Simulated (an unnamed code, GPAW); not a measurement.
# Cutoff, mesh and smearing for I/Ta(110), part 2 of 3

Aim: the settings at which the work function of I/Ta(110) stops moving.

GPAW 26.7.0 and the unnamed code; unnamed-code plane waves; slab in vacuum with a dipole correction, relaxation; PAW set soft_1 (the session's first sound run).

So far: Starting point; Relaxation.

### 2. Relaxation (continued)

The electrostatic potential energy of an electron (with the applied field's), less the Fermi level, planar mean oscillates, so the rows of the table below give means over windows of 1 Å about each position, cut where the curve ends. Its maxima inside the range that stand out by 2 % of the span (Å: eV): 1.3: 4.80, 9.2: -1.29, 11.5: -1.34, 13.8: -1.88, 16.3: -0.341. Its minima: 8.0: -18.3, 10.3: -18.1, 12.6: -18.0, 14.9: -18.2, 16.8: -1.04.

Electrostatic potential energy of an electron (with the applied field's), less the Fermi level, planar mean against z; means over each step:

```
z (Å)  electrostatic potential energy of an electron (with the applied field's), less the Fermi level, planar mean (eV)
    0                                                                                                              4.51
    1                                                                                                              4.79
    2                                                                                                              4.80
    3                                                                                                              4.80
    4                                                                                                              4.79
    5                                                                                                              4.71
    6                                                                                                              3.92
    7                                                                                                             -2.88
    8                                                                                                             -15.9
    9                                                                                                             -4.23
   10                                                                                                             -13.3
   11                                                                                                             -8.40
   12                                                                                                             -8.05
   13                                                                                                             -13.5
   14                                                                                                             -4.88
   15                                                                                                             -16.0
   16                                                                                                             -3.49
   17                                                                                                            -0.872
   18                                                                                                              1.33
   19                                                                                                              3.69
   20                                                                                                              3.84
   21                                                                                                              3.85
   22                                                                                                              3.85
   23                                                                                                              3.85
   24                                                                                                              3.85
   25                                                                                                              3.89
```

Table of valence density, planar mean by z:

z (Å), valence density, planar mean (e/Å³) and a bar:
```
      3.5       0.00 
      4.0       0.00 
      4.5       0.00 
      5.0       0.00 
      5.5       0.01 
      6.0       0.02 
      6.5       0.06 #
      7.0       0.18 ####
      7.5       0.79 ###################
      8.0       1.24 ##############################
      8.5       0.81 ###################
      9.0       0.30 #######
      9.5       0.37 #########
     10.0       1.04 #########################
     10.5       1.20 #############################
     11.0       0.56 ##############
     11.5       0.28 #######
     12.0       0.54 #############
     12.5       1.19 #############################
     13.0       1.06 ##########################
     13.5       0.39 ##########
     14.0       0.32 ########
     14.5       0.87 #####################
     15.0       1.24 ##############################
     15.5       0.73 ##################
     16.0       0.20 #####
     16.5       0.17 ####
     17.0       0.46 ###########
     17.5       0.38 #########
     18.0       0.09 ##
     18.5       0.02 #
     19.0       0.01 
     19.5       0.00 
     20.0       0.00 
     20.5       0.00
```

The relaxation lowered the energy of the cell by 0.727 eV.

### 3. Plane waves, PBE

The work function is the vacuum plateau of the electrostatic potential less the Fermi level; a dipole layer lets the two faces have plateaus of their own.

This step: GPAW, PAW setups; slab in vacuum (GPAW 26.7.0).

The input, run.py:

```python
import json
import numpy as np
from ase import Atoms
from gpaw import GPAW, PW

slab = Atoms(
    ['Ta', 'Ta', 'Ta', 'Ta', 'Ta', 'Ta', 'Ta', 'Ta', 'Ta', 'Ta', 'Ta', 'Ta', 'Ta', 'Ta', 'Ta', 'Ta', 'I'],
    positions=[
        [0.00000, 0.00000, 8.00000],
        [2.34052, 0.00000, 10.34052],
        [0.00000, 0.00000, 12.72407],
        [2.33569, -0.00000, 14.94288],
        [2.34052, 1.65500, 8.00000],
        [4.68105, 1.65500, 10.34052],
        [2.34052, 1.65500, 12.68420],
        [4.68105, 1.50013, 14.98359],
        [2.34052, -1.65500, 8.00000],
        [4.68105, -1.65500, 10.34052],
        [2.34052, -1.65500, 12.68420],
        [4.68105, -1.50013, 14.98359],
        [4.68105, 0.00000, 8.00000],
        [7.02157, 0.00000, 10.34052],
        [4.68105, 0.00000, 12.62232],
        [7.02640, -0.00000, 14.94288],
        [0.00000, 0.00000, 17.19561]],
    cell=[[4.68105, -3.31, 0.0], [4.68105, 3.31, 0.0], [0.0, 0.0, 25.81223]],
    pbc=[True, True, False])

slab.calc = GPAW(mode=PW(400), xc='PBE', kpts={'size': (6, 6, 1), 'gamma': True},
                 occupations={'name': 'fermi-dirac', 'width': 0.1}, nbands='160%',
                 convergence={'density': 1e-05}, maxiter=200,
                 poissonsolver={'dipolelayer': 'xy'},
                 symmetry={'tolerance': 1e-3}, txt='slab.txt')
result = {}
energy = slab.get_potential_energy()
fermi = slab.calc.get_fermi_level()
v = slab.calc.get_electrostatic_potential().mean((0, 1)) - fermi
n = slab.calc.get_pseudo_density().mean((0, 1))
L = slab.cell[2, 2]
z = np.arange(len(v)) * L / len(v)
low, high = slab.positions[:, 2].min(), slab.positions[:, 2].max()
below, above = np.interp([low - 5.8, high + 5.8], z, v)
slopes = [np.interp(x, z, np.gradient(v, z)) for x in (low - 5.8, high + 5.8)]
eps = np.array([[slab.calc.get_eigenvalues(k, s) for k in range(len(slab.calc.get_ibz_k_points()))]
                for s in range(slab.calc.get_number_of_spins())]) - fermi
top, bottom = eps[eps < 0].max(), eps[eps > 0].min()
dipole = slab.get_dipole_moment()[2]
print(f'energy {energy:.4f} eV, Fermi level {fermi:.4f} eV, dipole {dipole:.5f} e A')
print(f'potential 5.8 A off the faces, from the Fermi level: lower {below:.4f} eV, upper {above:.4f} eV')
print(f'slope of the potential there: lower {slopes[0]:.5f}, upper {slopes[1]:.5f} eV/A')
print(f'nearest levels on the mesh: {top:.4f} and {bottom:.4f} eV')
print('magnetic moment', round(slab.get_magnetic_moment(), 3))
result.update(energy=energy, fermi=fermi, dipole=dipole, below=below, above=above, slopes=slopes, edges=[top, bottom],
              z=z.tolist(), v=v.tolist(), n=n.tolist(), positions=slab.positions.tolist(),
              forces=slab.get_forces(apply_constraint=False).tolist(), moments=slab.get_magnetic_moments().tolist())
json.dump(result, open('result.json', 'w'))
```

The run is started by

```console
> OMP_NUM_THREADS=1 OPENBLAS_NUM_THREADS=1 python run.py
```

Numbers of over 12 decimals in the logs are rounded to 6 here.

Log:

```text
energy -152.4763 eV, Fermi level 2.1201 eV, dipole 0.16298 e A
potential 5.8 A off the faces, from the Fermi level: lower 4.7976 eV, upper 3.8453 eV
slope of the potential there: lower -0.00020, upper 0.00004 eV/A
nearest levels on the mesh: -0.0036 and 0.0117 eV
magnetic moment 0.0
```

This step gave:

| Quantity | Value |
| --- | --- |
| dipole along the normal | 0.1630 e·Å |
| levels nearest the Fermi level on the mesh | -0.003646, 0.01171 eV from the Fermi level |
| upper work function | 3.845 eV |
| lower work function | 4.798 eV |

The electrostatic potential energy of an electron (without an applied field's), less the Fermi level, planar mean oscillates, so the rows of the table below give means over windows of 2.37 Å about each position, cut where the curve ends. Its maxima inside the range that stand out by 2 % of the span (Å: eV): 9.1: -1.30, 11.5: -1.30, 13.8: -1.88, 16.3: -0.112. Its minima: 8.0: -25.3, 10.3: -25.2, 12.7: -25.1, 14.9: -25.4, 17.2: -5.34.

The electrostatic potential energy of an electron (without an applied field's), less the Fermi level, planar mean by z; means over each step:

z (Å), electrostatic potential energy of an electron (without an applied field's), less the Fermi level, planar mean (eV) and a bar from the least value:
```
     1.19        4.8 ##############################
     3.56        4.8 ##############################
     5.93        3.2 ###########################
     8.29      -11.8 
    10.67      -11.6 
    13.04      -11.8 
    15.41      -11.4 #
    17.77       -0.3 #####################
    20.14        3.8 ############################
    22.52        3.8 ############################
    24.89        3.9 ############################
```

The pseudo valence density, planar mean oscillates, so the rows of the table below give means over windows of 2.37 Å about each position, cut where the curve ends. Its maxima inside the range that stand out by 2 % of the span (Å: e/Å³): 8.0: 1.51, 10.3: 1.50, 12.7: 1.50, 15.1: 1.47, 17.6: 0.124. Its minima: 9.2: 0.281, 11.6: 0.283, 13.8: 0.297, 17.2: 0.0655.

Pseudo valence density, planar mean against z; means over each step:

```
z (Å)  pseudo valence density, planar mean (e/Å³)
 1.19                                           0
 3.56                                      2.1e-4
 5.93                                      0.0433
 8.29                                       0.704
10.67                                       0.713
13.04                                       0.721
15.41                                       0.666
17.77                                      0.0788
20.14                                      9.4e-4
22.52                                           0
```

Force by atom:

```
atom  x (eV/Å)  y (eV/Å)  z (eV/Å)   size
 Ta1     0.000     0.000     0.421  0.421
 Ta2     0.005     0.000    -0.331  0.331
 Ta3     0.000     0.000     0.005  0.005
 Ta4    -0.003     0.000     0.010  0.011
 Ta5     0.000     0.000     0.367  0.367
 Ta6     0.000     0.083    -0.448  0.456
 Ta7     0.000     0.000    -0.011  0.011
 Ta8     0.000    -0.006    -0.010  0.012
 Ta9     0.000     0.000     0.367  0.367
Ta10     0.000    -0.083    -0.448  0.456
Ta11     0.000     0.000    -0.011  0.011
Ta12     0.000     0.006    -0.010  0.012
Ta13     0.000     0.000     0.349  0.349
Ta14    -0.005     0.000    -0.331  0.331
Ta15     0.000     0.000     0.004  0.004
Ta16     0.003     0.000     0.010  0.011
 I17     0.000     0.000     0.062  0.062
```

The potential is flat to 2.0e-4 eV/Å where it is read, so the vacuum is wide enough. The geometry is the other program's minimum; here the largest force on a free atom is 0.062 eV/Å.

### 4. Cutoff 200

The cutoff limits how sharply the smooth valence waves can vary, which tells mostly near the atoms.

Changes to run.py since step 3:

```diff
@@ -28,3 +28,3 @@
 
-slab.calc = GPAW(mode=PW(400), xc='PBE', kpts={'size': (6, 6, 1), 'gamma': True},
+slab.calc = GPAW(mode=PW(200), xc='PBE', kpts={'size': (6, 6, 1), 'gamma': True},
                  occupations={'name': 'fermi-dirac', 'width': 0.1}, nbands='160%',
```

Log:

```text
energy -146.0974 eV, Fermi level 2.1316 eV, dipole 0.16519 e A
potential 5.8 A off the faces, from the Fermi level: lower 4.8086 eV, upper 3.8495 eV
slope of the potential there: lower -0.00020, upper 0.00101 eV/A
nearest levels on the mesh: -0.0015 and 0.0096 eV
magnetic moment 0.0
```

The run finished. A setting was moved off its sound value on purpose, so it serves as a test and not as the result.

The fault put into the input: a cutoff under that of the base run: the energy of the cell lies 6.4 eV from the base value (ecut = 200).

The two runs compared:

```
                     quantity  this run  sound run  difference
dipole along the normal (e·Å)   0.16519    0.16298     0.00222
     upper work function (eV)    3.8495     3.8453     0.00423
     lower work function (eV)    4.8086     4.7976      0.0110
```

### 5. Cutoff 300

The cutoff limits how sharply the smooth valence waves can vary, which tells mostly near the atoms.

Changes to run.py since step 4:

```diff
@@ -28,3 +28,3 @@
 
-slab.calc = GPAW(mode=PW(200), xc='PBE', kpts={'size': (6, 6, 1), 'gamma': True},
+slab.calc = GPAW(mode=PW(300), xc='PBE', kpts={'size': (6, 6, 1), 'gamma': True},
                  occupations={'name': 'fermi-dirac', 'width': 0.1}, nbands='160%',
```

Log:

```text
energy -151.5055 eV, Fermi level 2.1224 eV, dipole 0.16353 e A
potential 5.8 A off the faces, from the Fermi level: lower 4.8016 eV, upper 3.8459 eV
slope of the potential there: lower -0.00026, upper 0.00014 eV/A
nearest levels on the mesh: -0.0033 and 0.0122 eV
magnetic moment 0.0
```

The run finished. A setting was moved off its sound value on purpose, so it serves as a test and not as the result.

The fault put into the input: a cutoff under that of the base run: the energy of the cell lies 0.97 eV from the base value (ecut = 300).

Side by side:

```
                     quantity  this run  sound run  difference
dipole along the normal (e·Å)   0.16353    0.16298      5.6e-4
     upper work function (eV)    3.8459     3.8453      5.5e-4
     lower work function (eV)    4.8016     4.7976     0.00395
```

### 6. Cutoff 700: ecut = 700

The cutoff limits how sharply the smooth valence waves can vary, which tells mostly near the atoms.

Changes to run.py since step 5:

```diff
@@ -28,3 +28,3 @@
 
-slab.calc = GPAW(mode=PW(300), xc='PBE', kpts={'size': (6, 6, 1), 'gamma': True},
+slab.calc = GPAW(mode=PW(700), xc='PBE', kpts={'size': (6, 6, 1), 'gamma': True},
                  occupations={'name': 'fermi-dirac', 'width': 0.1}, nbands='160%',
```

Log:

```text
energy -152.6221 eV, Fermi level 2.1200 eV, dipole 0.16295 e A
potential 5.8 A off the faces, from the Fermi level: lower 4.7978 eV, upper 3.8453 eV
slope of the potential there: lower -0.00020, upper 0.00000 eV/A
nearest levels on the mesh: -0.0036 and 0.0117 eV
magnetic moment 0.0
```

This step gave:

```yaml
levels_nearest_the_fermi_level_on_the_mesh: -0.003624, 0.01173 eV from the Fermi level
```

The electrostatic potential energy of an electron (without an applied field's), less the Fermi level, planar mean oscillates, so the rows of the table below give means over windows of 2.34 Å about each position, cut where the curve ends. Its maxima inside the range that stand out by 2 % of the span (Å: eV): 9.2: -1.30, 11.5: -1.31, 13.8: -1.82, 16.4: -0.113. Its minima: 8.0: -25.4, 10.3: -25.2, 12.7: -25.1, 15.0: -25.3, 17.2: -5.36.

Electrostatic potential energy of an electron (without an applied field's), less the Fermi level, planar mean against z; means over each step:

```
z (Å)  electrostatic potential energy of an electron (without an applied field's), less the Fermi level, planar mean (eV)
 1.17                                                                                                                4.76
 3.51                                                                                                                4.79
 5.85                                                                                                                3.49
 8.19                                                                                                               -11.9
10.53                                                                                                               -11.8
12.87                                                                                                               -11.8
15.21                                                                                                               -11.9
17.55                                                                                                              -0.716
19.89                                                                                                                3.81
22.23                                                                                                                3.85
24.57                                                                                                                3.87
```

The pseudo valence density, planar mean oscillates, so the rows of the table below give means over windows of 2.26 Å about each position, cut where the curve ends. Its maxima inside the range that stand out by 2 % of the span (Å: e/Å³): 8.1: 1.48, 10.3: 1.50, 12.7: 1.47, 15.0: 1.51, 17.7: 0.122. Its minima: 9.2: 0.278, 11.5: 0.278, 13.9: 0.297, 17.3: 0.0673.

Table of pseudo valence density, planar mean by z; means over each step:

z (Å), pseudo valence density, planar mean (e/Å³) and a bar:
```
     3.39       0.00 
     5.65       0.02 #
     7.91       0.70 #############################
    10.17       0.73 ##############################
    12.43       0.73 ##############################
    14.69       0.73 ##############################
    16.95       0.13 #####
    19.21       0.01 #
    21.47       0.00
```

Force by atom:

```
atom  x (eV/Å)  y (eV/Å)  z (eV/Å)   size
 Ta1     0.000     0.000     0.420  0.420
 Ta2     0.005     0.000    -0.330  0.330
 Ta3     0.000     0.000     0.005  0.005
 Ta4    -0.003     0.000     0.010  0.010
 Ta5     0.000     0.000     0.367  0.367
 Ta6     0.000     0.083    -0.448  0.456
 Ta7     0.000     0.000    -0.011  0.011
 Ta8     0.000    -0.006    -0.010  0.012
 Ta9     0.000     0.000     0.367  0.367
Ta10     0.000    -0.083    -0.448  0.456
Ta11     0.000     0.000    -0.011  0.011
Ta12     0.000     0.006    -0.010  0.012
Ta13     0.000     0.000     0.349  0.349
Ta14    -0.005     0.000    -0.330  0.330
Ta15     0.000     0.000     0.004  0.004
Ta16     0.003     0.000     0.010  0.010
 I17     0.000     0.000     0.061  0.061
```

The upper face's work function is 3.845 eV, against 3.845 eV in the first plane-wave PBE run at this geometry.

### 7. K mesh 2×2

The mesh in the plane samples the bands: a metal's Fermi level needs it dense, and band edges must lie on it.

Changes to run.py since step 6:

```diff
@@ -28,3 +28,3 @@
 
-slab.calc = GPAW(mode=PW(700), xc='PBE', kpts={'size': (6, 6, 1), 'gamma': True},
+slab.calc = GPAW(mode=PW(400), xc='PBE', kpts={'size': (2, 2, 1), 'gamma': True},
                  occupations={'name': 'fermi-dirac', 'width': 0.1}, nbands='160%',
```

Log:

```text
energy -152.2430 eV, Fermi level 2.1293 eV, dipole 0.18504 e A
potential 5.8 A off the faces, from the Fermi level: lower 4.8712 eV, upper 3.7900 eV
slope of the potential there: lower -0.00018, upper 0.00004 eV/A
nearest levels on the mesh: -0.0864 and 0.0654 eV
magnetic moment 0.0
```

The run finished with changed settings (kpts = [2, 2]); it serves as a test.

The two runs compared:

```
                     quantity  this run  sound run  difference
dipole along the normal (e·Å)   0.18504    0.16298      0.0221
     upper work function (eV)    3.7900     3.8453     -0.0553
     lower work function (eV)    4.8712     4.7976      0.0736
```

The two runs differ clearly in the dipole along the normal: 0.185 e·Å against 0.163 e·Å.

### 8. K mesh 4×4

The mesh in the plane samples the bands: a metal's Fermi level needs it dense, and band edges must lie on it.

Changes to run.py since step 7:

```diff
@@ -28,3 +28,3 @@
 
-slab.calc = GPAW(mode=PW(400), xc='PBE', kpts={'size': (2, 2, 1), 'gamma': True},
+slab.calc = GPAW(mode=PW(400), xc='PBE', kpts={'size': (4, 4, 1), 'gamma': True},
                  occupations={'name': 'fermi-dirac', 'width': 0.1}, nbands='160%',
```

Log:

```text
energy -152.5544 eV, Fermi level 2.1271 eV, dipole 0.16476 e A
potential 5.8 A off the faces, from the Fermi level: lower 4.7961 eV, upper 3.8334 eV
slope of the potential there: lower -0.00020, upper 0.00004 eV/A
nearest levels on the mesh: -0.0111 and 0.0175 eV
magnetic moment 0.0
```

The run finished with changed settings (kpts = [4, 4]); it serves as a test.

The two runs compared:

```
                     quantity  this run  sound run  difference
dipole along the normal (e·Å)   0.16476    0.16298     0.00178
     upper work function (eV)    3.8334     3.8453     -0.0119
     lower work function (eV)    4.7961     4.7976    -0.00147
```

(Part 2 of 3 ends here.)

[Logs are printed without paths, hosts, clocks, repeated set-up lines and the standing remarks that a program may print on its own settings, such as how far it seeks lower states.]

[Hosts, paths, dates, database ids (printed as entryN), source tags and the programs' standing remarks are cut or masked in the printed files.]
